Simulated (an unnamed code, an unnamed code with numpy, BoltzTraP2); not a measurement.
# SnGeTe2 (invented, started as alpha-NaFeO2): band edges, effective masses and transport, part 3 of 3

Aim: where do the bands of SnGeTe2 (invented, started as alpha-NaFeO2) have their extrema, how heavy are electrons and holes, and what Seebeck coefficient follows?

unnamed code; DFT PBEsol, scalar-relativistic, plane waves, PAW.

So far, gap on the ground-state mesh (eV): step 2 (a first look on a coarse mesh) 0.0564; step 3 (relaxing cell and atoms) 0.125; step 4 (relaxing cell and atoms, k-mesh 9×9×9, smearing width 0.01 eV) 0.132; step 9 (k-mesh 9×9×9, smearing width 0.01 eV, other band count) 0.132.

## (10) Boltzmann transport at constant relaxation time

The bands are interpolated by star functions and summed on a fine mesh. With rigid bands and one relaxation time τ, the Seebeck coefficient is free of τ and the conductivities scale with it.

This step: DFT PBEsol, scalar-relativistic, plane waves, PAW (unnamed code with numpy post-processing).

Numbers from this step:

- hole density-of-states mass at 300 K: 0.088 m_e, all valleys
- electron density-of-states mass at 300 K: 0.374 m_e, all valleys; rough where light
- gap used: 0.0965 eV

Rigid bands, constant relaxation time; rows that the mesh does not resolve are left out; y agrees with x. Transport, by row, the first 40 of 44 rows:

| T (K) | doping (cm^-3, + holes) | mu - E_VBM (eV) | S x (uV/K) | S z (uV/K) | sigma/tau x (1/(Ω m s)) | sigma/tau z (1/(Ω m s)) | kappa_e/tau x (W/(m K s)) | kappa_e/tau z (W/(m K s)) | S² sigma/tau x (W/(m K² s)) | S² sigma/tau z (W/(m K² s)) | R_H, B along z (cm³/C) | Lorenz number (1e-8 V²/K²) | conductivity mass (m_e) | minority/majority carriers | mean S with tau ~ 1/DOS (uV/K) |
| --- | --- | --- | --- | --- | --- | --- | --- | --- | --- | --- | --- | --- | --- | --- | --- |
| 300 | -1.00e21 | 0.3488 | -87.4 | -69.6 | 1.70e20 | 2.21e20 | 1.16e15 | 1.57e15 | 1.30e12 | 1.07e12 | -0.00259 | 2.31 | 0.151 | 9.00e-10 | -39.3 |
| 300 | -3.00e20 | 0.2618 | -148 | -103.7 | 4.32e19 | 8.12e19 | 3.36e14 | 5.82e14 | 9.45e11 | 8.73e11 | -0.00899 | 2.49 | 0.151 | 8.70e-8 | -41.2 |
| 300 | -1.00e20 | 0.2051 | -190.3 | -152.6 | 1.30e19 | 3.12e19 | 1.23e14 | 2.19e14 | 4.72e11 | 7.26e11 | -0.0246 | 2.71 | 0.148 | 2.30e-6 | -42.1 |
| 300 | -3.00e19 | 0.1564 | -233.2 | -218.5 | 3.99e18 | 9.86e18 | 4.39e13 | 7.69e13 | 2.17e11 | 4.71e11 | -0.0945 | 3.08 | 0.142 | 5.10e-5 | -65.4 |
| 300 | -1.00e19 | 0.1186 | -281.9 | -286.4 | 1.40e18 | 3.29e18 | 1.72e13 | 2.90e13 | 1.11e11 | 2.70e11 | -0.337 | 3.48 | 0.139 | 6.60e-4 | -111.2 |
| 300 | -3.00e18 | 0.0827 | -331.3 | -366.8 | 4.51e17 | 9.94e17 | 9.05e12 | 1.13e13 | 4.95e10 | 1.34e11 | -0.928 | 5.17 | 0.135 | 0.0088 | -120.6 |
| 300 | -1.00e18 | 0.0543 | -241.3 | -400.5 | 2.01e17 | 3.72e17 | 1.11e13 | 9.41e12 | 1.17e10 | 5.96e10 | 1.77 | 13.6 | - | 0.073 | 60.3 |
| 300 | 1.00e19 | -0.0926 | 175.6 | 183.5 | 4.09e18 | 2.56e18 | 3.28e13 | 2.09e13 | 1.26e11 | 8.63e10 | 0.656 | 2.68 | 0.0788 | 3.80e-4 | 22.5 |
| 300 | 3.00e19 | -0.1392 | 131.8 | 138.1 | 1.03e19 | 6.57e18 | 8.06e13 | 5.56e13 | 1.79e11 | 1.25e11 | 0.211 | 2.66 | 0.0934 | 2.10e-5 | 11.1 |
| 300 | 1.00e20 | -0.2018 | 104.1 | 115.3 | 2.65e19 | 1.78e19 | 2.04e14 | 1.47e14 | 2.87e11 | 2.36e11 | 0.057 | 2.61 | 0.119 | 5.60e-7 | -4 |
| 300 | 3.00e20 | -0.274 | 74.2 | 89.4 | 6.44e19 | 4.80e19 | 4.44e14 | 3.52e14 | 3.55e11 | 3.83e11 | 0.0155 | 2.34 | 0.143 | 1.10e-8 | 21.4 |
| 300 | 1.00e21 | -0.4009 | 38.2 | 48.6 | 1.65e20 | 1.58e20 | 1.14e15 | 1.08e15 | 2.41e11 | 3.74e11 | 0.00308 | 2.3 | 0.173 | 2.50e-11 | 19.3 |
| 600 | -1.00e21 | 0.3278 | -152.4 | -127.9 | 1.69e20 | 2.13e20 | 2.19e15 | 2.86e15 | 3.92e12 | 3.49e12 | -0.00235 | 2.19 | 0.154 | 1.40e-5 | -68.7 |
| 600 | -3.00e20 | 0.2251 | -234.5 | -191.3 | 4.72e19 | 7.28e19 | 6.83e14 | 1.01e15 | 2.60e12 | 2.67e12 | -0.00834 | 2.37 | 0.152 | 3.30e-4 | -84.7 |
| 600 | -1.00e20 | 0.1519 | -306 | -260.4 | 1.53e19 | 2.63e19 | 3.03e14 | 4.07e14 | 1.43e12 | 1.78e12 | -0.024 | 2.97 | 0.149 | 0.0041 | -94.9 |
| 600 | -3.00e19 | 0.0843 | -323.3 | -321.2 | 5.15e18 | 8.78e18 | 2.81e14 | 2.56e14 | 5.39e11 | 9.07e11 | -0.033 | 7.13 | - | 0.047 | -44.2 |
| 600 | -1.00e19 | 0.0383 | -165.4 | -280.9 | 3.09e18 | 4.40e18 | 3.74e14 | 3.27e14 | 8.45e10 | 3.47e11 | 0.149 | 16.9 | - | 0.26 | 62 |
| 600 | -3.00e18 | 0.0139 | -10.7 | -182.1 | 2.94e18 | 3.45e18 | 3.83e14 | 3.84e14 | 3.38e8 | 1.14e11 | 0.332 | 20.5 | - | 0.65 | 100.5 |
| 600 | -1.00e18 | 0.0063 | 37 | -138.8 | 3.01e18 | 3.30e18 | 3.74e14 | 3.96e14 | 4.11e9 | 6.36e10 | 0.375 | 20.5 | - | 0.87 | 107.1 |
| 600 | -1.00e17 | 0.0028 | 57.5 | -117.7 | 3.06e18 | 3.25e18 | 3.68e14 | 4.00e14 | 1.01e10 | 4.51e10 | 0.39 | 20.2 | - | 0.99 | 109.3 |
| 600 | 1.00e17 | 0.002 | 61.9 | -112.9 | 3.07e18 | 3.24e18 | 3.67e14 | 4.01e14 | 1.18e10 | 4.14e10 | 0.393 | 20.2 | - | 0.99 | 109.7 |
| 600 | 1.00e18 | -0.0015 | 81.3 | -91.1 | 3.13e18 | 3.21e18 | 3.60e14 | 4.03e14 | 2.07e10 | 2.66e10 | 0.404 | 19.8 | - | 0.87 | 111.4 |
| 600 | 3.00e18 | -0.0093 | 119.9 | -41.8 | 3.32e18 | 3.19e18 | 3.43e14 | 4.04e14 | 4.77e10 | 5.56e9 | 0.418 | 18.5 | - | 0.65 | 113.3 |
| 600 | 1.00e19 | -0.0346 | 202.1 | 103.1 | 4.33e18 | 3.53e18 | 2.82e14 | 3.69e14 | 1.77e11 | 3.76e10 | 0.375 | 12.7 | - | 0.25 | 106.8 |
| 600 | 3.00e19 | -0.0846 | 230 | 223.2 | 8.56e18 | 6.19e18 | 2.25e14 | 2.66e14 | 4.53e11 | 3.08e11 | 0.192 | 5.12 | - | 0.042 | 71.1 |
| 600 | 1.00e20 | -0.1615 | 184 | 205.1 | 2.35e19 | 1.73e19 | 3.51e14 | 3.13e14 | 7.94e11 | 7.26e11 | 0.0556 | 2.63 | 0.132 | 0.0029 | 34.9 |
| 600 | 3.00e20 | -0.2498 | 131 | 153.7 | 5.96e19 | 4.80e19 | 7.64e14 | 6.63e14 | 1.02e12 | 1.13e12 | 0.0152 | 2.19 | 0.152 | 1.80e-4 | 31.7 |
| 600 | 1.00e21 | -0.3884 | 74.5 | 89.3 | 1.57e20 | 1.51e20 | 2.03e15 | 1.91e15 | 8.71e11 | 1.20e12 | 0.00292 | 2.14 | 0.182 | 3.70e-6 | 29 |
| 900 | -1.00e21 | 0.294 | -195.9 | -172.8 | 1.67e20 | 2.02e20 | 3.00e15 | 3.74e15 | 6.40e12 | 6.02e12 | -0.00206 | 2.02 | 0.158 | 7.40e-4 | -95.1 |
| 900 | -3.00e20 | 0.1711 | -276.2 | -246.3 | 5.00e19 | 6.71e19 | 1.37e15 | 1.60e15 | 3.82e12 | 4.07e12 | -0.00668 | 2.89 | 0.154 | 0.012 | -94.7 |
| 900 | -1.00e20 | 0.0827 | -275.7 | -276.8 | 2.02e19 | 2.70e19 | 1.58e15 | 1.46e15 | 1.53e12 | 2.07e12 | -0.00793 | 7.62 | - | 0.099 | -24.6 |
| 900 | -3.00e19 | 0.0223 | -137.3 | -202.3 | 1.35e19 | 1.61e19 | 2.03e15 | 1.92e15 | 2.55e11 | 6.61e11 | 0.0184 | 15.4 | - | 0.44 | 49.3 |
| 900 | -1.00e19 | 2.00e-4 | -56 | -138.5 | 1.30e19 | 1.44e19 | 2.08e15 | 2.07e15 | 4.08e10 | 2.76e11 | 0.0347 | 17.1 | - | 0.75 | 67.4 |
| 900 | -3.00e18 | -0.0079 | -25.7 | -111.1 | 1.30e19 | 1.40e19 | 2.06e15 | 2.11e15 | 8.60e9 | 1.73e11 | 0.0402 | 17.3 | - | 0.92 | 72.2 |
| 900 | -1.00e18 | -0.0102 | -17.1 | -102.9 | 1.30e19 | 1.40e19 | 2.06e15 | 2.12e15 | 3.80e9 | 1.48e11 | 0.0416 | 17.3 | - | 0.97 | 73.4 |
| 900 | -1.00e17 | -0.0113 | -13.2 | -99.1 | 1.30e19 | 1.39e19 | 2.06e15 | 2.12e15 | 2.28e9 | 1.37e11 | 0.0423 | 17.3 | - | 1 | 73.9 |
| 900 | 1.00e17 | -0.0115 | -12.4 | -98.3 | 1.31e19 | 1.39e19 | 2.05e15 | 2.12e15 | 2.00e9 | 1.34e11 | 0.0424 | 17.3 | - | 1 | 74 |
| 900 | 1.00e18 | -0.0125 | -8.5 | -94.5 | 1.31e19 | 1.39e19 | 2.05e15 | 2.13e15 | 9.50e8 | 1.24e11 | 0.043 | 17.3 | - | 0.97 | 74.5 |
| 900 | 3.00e18 | -0.0149 | 0 | -86.1 | 1.31e19 | 1.38e19 | 2.04e15 | 2.13e15 | 25600 | 1.02e11 | 0.0444 | 17.3 | - | 0.92 | 75.6 |
| 900 | 1.00e19 | -0.023 | 28.7 | -56.1 | 1.34e19 | 1.37e19 | 2.00e15 | 2.14e15 | 1.10e10 | 4.30e10 | 0.0485 | 16.9 | - | 0.75 | 78.7 |

Mean of the diagonal. Seebeck coefficient against p-type doping:

| p-type doping (cm^-3) | 300 K (μV/K) | 600 K (μV/K) | 900 K (μV/K) |
| --- | --- | --- | --- |
| 1.0e17 | - | 3.7 | -41 |
| 1.0e18 | - | 23.8 | -37.2 |
| 3.0e18 | - | 66 | -28.7 |
| 1.0e19 | 178 | 169 | 0.4 |
| 3.0e19 | 134 | 228 | 74.1 |
| 1.0e20 | 108 | 191 | 184 |
| 3.0e20 | 79.3 | 139 | 176 |
| 1.0e21 | 41.7 | 79.4 | 113 |

Table of density of states by energy, zero at the valence-band maximum; read off at these points:

| energy (eV) | density of states (states/eV/cell) |
| --- | --- |
| -1.50 | 2.15 |
| -1.40 | 1.7 |
| -1.30 | 1.82 |
| -1.20 | 1.95 |
| -1.10 | 2.12 |
| -1.00 | 2.50 |
| -0.90 | 3.15 |
| -0.80 | 2.39 |
| -0.70 | 1.67 |
| -0.60 | 1.76 |
| -0.50 | 1.07 |
| -0.40 | 0.811 |
| -0.30 | 0.525 |
| -0.20 | 0.162 |
| -0.10 | 0.028 |
| 0.00 | 0 |
| 0.10 | 0.004 |
| 0.20 | 0.164 |
| 0.30 | 0.851 |
| 0.40 | 1.67 |
| 0.50 | 2.58 |
| 0.60 | 3.49 |
| 0.62 | 3.56 |
| 0.70 | 3.35 |
| 0.80 | 3.04 |
| 0.90 | 2.83 |
| 1.00 | 2.56 |
| 1.10 | 2.44 |
| 1.20 | 2.33 |
| 1.30 | 2.33 |
| 1.40 | 2.34 |
| 1.50 | 2.23 |

The hot, lightly doped rows show conduction by both carriers. Its onset is set by the gap, which a semilocal level does not get right.

Settings: bands on 18×18×18 points, 3242 star functions (5 a point), sums on 120×120×120; no shift of the gap.

The thermal density-of-states mass of electrons, 0.37 mₑ, differs from 0.21 mₑ from the curvature and the valley count: further valleys within a few kT add their states.

## (11) BoltzTraP2

BoltzTraP2 reads the same dense bands, as an independent check.

This step: DFT PBEsol, scalar-relativistic, plane waves, PAW; rigid bands, constant relaxation time (BoltzTraP2 26.3.1).

Run with:

```console
$ btp2 -vv -n 2 interpolate -m 5 -e -0.1 -E 0.1 boltztrap.boltztrap
$ btp2 -vv -n 2 integrate interpolation.bt2 300:801:250
```

Numbers of over 12 decimals in the logs are rounded to 6 here.

What it wrote:

```text
[... loader messages cut ...]
INFO    │ successfully loaded a VASP calculation
INFO    │ Fermi energy: 0.363848
INFO    │ Number of independent second-order linear response tensors: 2
INFO    │ Nvalence (before BANDANA) = 60.0
INFO    │ BANDANA output
INFO    │ 24 0.145959 0.287856 True
INFO    │ 25 0.178272 0.287856 True
INFO    │ 26 0.189735 0.297391 True
INFO    │ 27 0.218879 0.309155 True
INFO    │ 28 0.251603 0.333640 True
INFO    │ 29 0.273930 0.362097 True
INFO    │ 30 0.365641 0.463288 True
INFO    │ 31 0.370245 0.467252 True
INFO    │ 32 0.371858 0.501192 True
INFO    │ 33 0.428761 0.531216 True
INFO    │ 34 0.428761 0.552130 True
INFO    │ 35 0.431226 0.570631 True
INFO    │ Nvalence (after BANDANA chops off low and high lying bands) = 12.0
INFO    │ there are 580 irreducible k points in the input
INFO    │ 2900 irreducible k points have been requested
INFO    │ 12 unique rotations
INFO    │ 34800 total k points in the sphere
INFO    │ 3055 irreducible k points have been generated
INFO    │ the interpolation took 1.34 s
INFO    │ about to save the results to <dir>
INFO    │ saving the results took 0.196 s
INFO    │ successfully loaded a BT2 calculation
INFO    │ Fermi energy: 0.363848
INFO    │ sucessfully loaded interpolation.bt2
INFO    │ rebuilding the bands took 1.34 s
INFO    │ computing the DOS took 0.986 s
INFO    │ smoothing the DOS took 0.000767 s
INFO    │ Temperatures: [300. 550. 800.]
INFO    │ Fermi level from DFT: 0.363848
INFO    │ Refined Fermi level: 0.364196
INFO    │ Intrinsic chemical potential for each T: [0.36286844 0.36227367 0.36184172]
INFO    │ Chemical potentials: [0.16954518 0.17001993 0.17049469 0.17096945 0.17144421 0.17191897
INFO    │  ...
INFO    │ computing the FD moments took 0.302 s
INFO    │ trace output file: interpolation.trace
INFO    │ conductivity/seebeck output file: interpolation.condtens
INFO    │ Hall coefficient output file: interpolation.halltens
INFO    │ JSON output file: interpolation.btj
```

Wall time 8.8 s (2 threads of Arm Neoverse V1, shared host); peak memory 1.3 GiB.

Resolved: 1.6 or more steps of the interpolation mesh to the thermal or Fermi wavevector, and some 400 points in the thermal shell; interpolated between the rows of .condtens and .halltens to the stated doping; y agrees with x. Transport, by row:

| T (K) | doping (cm^-3, + holes) | mu - E_VBM (eV) | S x (uV/K) | S z (uV/K) | sigma/tau x (1/(Ω m s)) | sigma/tau z (1/(Ω m s)) | kappa_e/tau x (W/(m K s)) | kappa_e/tau z (W/(m K s)) | R_H xyz, B along z (cm³/C) | resolved by the mesh |
| --- | --- | --- | --- | --- | --- | --- | --- | --- | --- | --- |
| 300 | -1.00e21 | 0.3489 | -89.7 | -69.5 | 1.70e20 | 2.22e20 | 1.16e15 | 1.57e15 | -0.00254 | no |
| 300 | -3.00e20 | 0.2617 | -147.2 | -104 | 4.27e19 | 8.11e19 | 3.39e14 | 5.81e14 | -0.00882 | no |
| 300 | -1.00e20 | 0.2049 | -187.5 | -153.2 | 1.31e19 | 3.09e19 | 1.24e14 | 2.19e14 | -0.0244 | no |
| 300 | -3.00e19 | 0.1562 | -234.9 | -217.6 | 3.98e18 | 9.82e18 | 4.26e13 | 7.76e13 | -0.0932 | no |
| 300 | -1.00e19 | 0.1186 | -285.8 | -283.9 | 1.38e18 | 3.32e18 | 1.67e13 | 2.94e13 | -0.32 | no |
| 300 | -1.00e18 | 0.055 | -290.5 | -395.7 | 1.86e17 | 3.90e17 | 9.53e12 | 9.35e12 | 0.082 | no |
| 300 | 1.00e18 | -0.018 | 360.2 | 244.2 | 4.24e17 | 3.01e17 | 5.44e12 | 9.52e12 | 7.31 | no |
| 300 | 1.00e19 | -0.0933 | 174.8 | 187.1 | 4.74e18 | 2.47e18 | 2.70e13 | 2.08e13 | 0.599 | no |
| 300 | 3.00e19 | -0.1387 | 110.1 | 146.6 | 1.10e19 | 6.26e18 | 8.52e13 | 5.37e13 | 0.199 | no |
| 300 | 1.00e20 | -0.2014 | 104.9 | 115.7 | 2.46e19 | 1.79e19 | 2.16e14 | 1.45e14 | 0.0567 | no |
| 300 | 3.00e20 | -0.2743 | 81.1 | 87.4 | 6.73e19 | 4.84e19 | 4.01e14 | 3.58e14 | 0.0154 | no |
| 300 | 1.00e21 | -0.4012 | 42.7 | 48.9 | 1.60e20 | 1.57e20 | 1.16e15 | 1.09e15 | 0.00292 | no |
| 550 | -1.00e21 | 0.3324 | -143.8 | -119 | 1.69e20 | 2.15e20 | 2.02e15 | 2.67e15 | -0.00239 | no |
| 550 | -3.00e20 | 0.2326 | -223.5 | -179 | 4.66e19 | 7.41e19 | 6.26e14 | 9.45e14 | -0.00837 | no |
| 550 | -1.00e20 | 0.1624 | -294.5 | -246.4 | 1.49e19 | 2.68e19 | 2.54e14 | 3.67e14 | -0.0247 | no |
| 550 | -3.00e19 | 0.0976 | -339.7 | -319 | 4.72e18 | 8.69e18 | 1.77e14 | 1.79e14 | -0.0548 | no |
| 550 | -1.00e19 | 0.05 | -223.3 | -316.8 | 2.37e18 | 3.77e18 | 2.39e14 | 1.99e14 | 0.106 | no |
| 550 | -1.00e18 | 0.0144 | 17.8 | -181.6 | 2.10e18 | 2.44e18 | 2.54e14 | 2.60e14 | 0.534 | no |
| 550 | 1.00e18 | -3.00e-4 | 110.5 | -84.5 | 2.30e18 | 2.28e18 | 2.35e14 | 2.72e14 | 0.628 | no |
| 550 | 1.00e19 | -0.0422 | 232.4 | 161.8 | 3.93e18 | 2.85e18 | 1.66e14 | 2.27e14 | 0.479 | no |
| 550 | 3.00e19 | -0.0946 | 219.5 | 234.1 | 8.82e18 | 5.92e18 | 1.67e14 | 1.70e14 | 0.202 | no |
| 550 | 1.00e20 | -0.1692 | 171.9 | 195.4 | 2.37e19 | 1.73e19 | 3.32e14 | 2.67e14 | 0.0558 | no |
| 550 | 3.00e20 | -0.2548 | 123.7 | 144.2 | 6.06e19 | 4.83e19 | 6.99e14 | 6.14e14 | 0.0154 | no |
| 550 | 1.00e21 | -0.3913 | 70.2 | 82.8 | 1.57e20 | 1.52e20 | 1.91e15 | 1.79e15 | 0.0029 | yes |
| 800 | -1.00e21 | 0.3065 | -183.7 | -159.5 | 1.68e20 | 2.06e20 | 2.72e15 | 3.47e15 | -0.00215 | yes |
| 800 | -3.00e20 | 0.1904 | -268.5 | -232.8 | 4.89e19 | 6.85e19 | 1.03e15 | 1.32e15 | -0.00733 | no |
| 800 | -1.00e20 | 0.1055 | -305 | -287.4 | 1.77e19 | 2.56e19 | 8.91e14 | 8.68e14 | -0.0141 | yes |
| 800 | -3.00e19 | 0.0384 | -184.8 | -248.5 | 9.52e18 | 1.23e19 | 1.24e15 | 1.11e15 | 0.019 | no |
| 800 | -1.00e19 | 0.01 | -67.9 | -169.6 | 8.68e18 | 9.99e18 | 1.31e15 | 1.28e15 | 0.0591 | no |
| 800 | -1.00e18 | -0.0053 | -0.9 | -110.7 | 8.75e18 | 9.36e18 | 1.29e15 | 1.34e15 | 0.0794 | no |
| 800 | 1.00e18 | -0.0117 | 25.5 | -83.6 | 8.89e18 | 9.23e18 | 1.27e15 | 1.35e15 | 0.0854 | no |
| 800 | 1.00e19 | -0.0238 | 71.5 | -31.6 | 9.31e18 | 9.14e18 | 1.22e15 | 1.35e15 | 0.094 | no |
| 800 | 3.00e19 | -0.0537 | 153.9 | 87.2 | 1.13e19 | 9.92e18 | 1.04e15 | 1.25e15 | 0.0942 | no |
| 800 | 1.00e20 | -0.127 | 201.9 | 208.8 | 2.25e19 | 1.81e19 | 7.52e14 | 8.58e14 | 0.0483 | no |
| 800 | 3.00e20 | -0.2255 | 160.3 | 181.9 | 5.59e19 | 4.73e19 | 1.01e15 | 9.55e14 | 0.0146 | yes |
| 800 | 1.00e21 | -0.3744 | 97.6 | 112.6 | 1.50e20 | 1.46e20 | 2.50e15 | 2.39e15 | 0.00276 | yes |

## (12) Transport again, with the gap or the interpolation changed

Another number of star functions tests whether the interpolation has settled.

This step: DFT PBEsol, scalar-relativistic, plane waves, PAW (unnamed code with numpy post-processing).

This step gave:

```
hole density-of-states mass at 300 K     : 0.086 m_e, all valleys
electron density-of-states mass at 300 K : 0.361 m_e, all valleys; rough where light
```

Mean of the diagonal. Seebeck coefficient against n-type doping:

| n-type doping (cm^-3) | 300 K (μV/K) | 600 K (μV/K) | 900 K (μV/K) |
| --- | --- | --- | --- |
| 1.0e17 | - | 1.3 | -40.7 |
| 1.0e18 | -298 | -19.9 | -44.6 |
| 3.0e18 | -344 | -67.2 | -53.2 |
| 1.0e19 | -285 | -206 | -82.9 |
| 3.0e19 | -232 | -326 | -160 |
| 1.0e20 | -181 | -293 | -278 |
| 3.0e20 | -135 | -222 | -268 |
| 1.0e21 | -82.2 | -145 | -189 |

Mean of the diagonal. Seebeck coefficient against p-type doping:

| p-type doping (cm^-3) | 300 K (μV/K) | 600 K (μV/K) | 900 K (μV/K) |
| --- | --- | --- | --- |
| 1.0e17 | - | 6 | -39.8 |
| 1.0e18 | - | 26.6 | -36 |
| 3.0e18 | - | 69.5 | -27.4 |
| 1.0e19 | 179 | 173 | 2.1 |
| 3.0e19 | 135 | 230 | 76.4 |
| 1.0e20 | 109 | 192 | 186 |
| 3.0e20 | 79.6 | 139 | 177 |
| 1.0e21 | 41.8 | 79.7 | 113 |

The hot, lightly doped rows show conduction by both carriers. Its onset is set by the gap, which a semilocal level does not get right.

Settings: bands on 18×18×18 points, 7658 star functions (12 a point), sums on 120×120×120; no shift of the gap.

For p-type 1e18 cm⁻³ at 900 K the Seebeck coefficient goes from -37 to -36 µV/K.

## (13) Outcome

| Property | Result |
| --- | --- |
| gap | 0.097 eV, indirect |
| valence-band maximum | Γ |
| conduction-band minimum | F |
| electron masses (mₑ) | 0.0359, 0.147, 0.198 |
| electron valleys | 3 |
| hole masses (mₑ) | 0.0171, 0.0171, 0.0905 |
| Seebeck coefficient at 300 K, n-type 1e19 cm⁻³ (x, y, z) | -282, -282, -286 µV/K |
| Seebeck coefficient at 300 K, p-type 1e19 cm⁻³ (x, y, z) | 176, 176, 184 µV/K |

**Reading.** SnGeTe2 (invented, started as alpha-NaFeO2) has an indirect gap of 0.10 eV at this level, from Γ to F, with conductivity masses of 0.075 mₑ (from the curvature) for electrons and 0.023 mₑ for holes. The conduction valley is strongly anisotropic: its heaviest mass is 5.5 times its lightest. It turns non-parabolic quickly (15 per eV), so the mass rises with filling. A second conduction valley lies only 0.021 eV higher, about kT at 300 K or less and within the error of the functional, so it shares the electrons and the place of the minimum is not settled. At 1e20 cm⁻³ and 300 K the power factor over τ is larger for electrons, by a factor of 2.1; equal relaxation times are assumed, which favours heavy bands. At low doping and high temperature, carriers excited across this gap cut the Seebeck coefficient and raise the Lorenz number. Semilocal functionals usually give gaps that are too small, and light masses that are too light along with them. Spin–orbit coupling is left out, which can shift and split bands of the heavier elements. The structure was built on a prototype and is not known to exist; its stability against other structures was not tested. Principal masses come from a fit over all directions and scatter against single directions by up to about 15 % where the bands are not parabolic.

[Launcher and loader lines and one remark on files are left out of these logs.]

[Logs are printed without paths, hosts, clocks, repeated set-up lines and the standing remarks that a program may print on its own settings, such as how far it seeks lower states.]

[Hosts, paths, dates, database ids (printed as entryN), source tags and the programs' standing remarks are cut or masked in the printed files.]
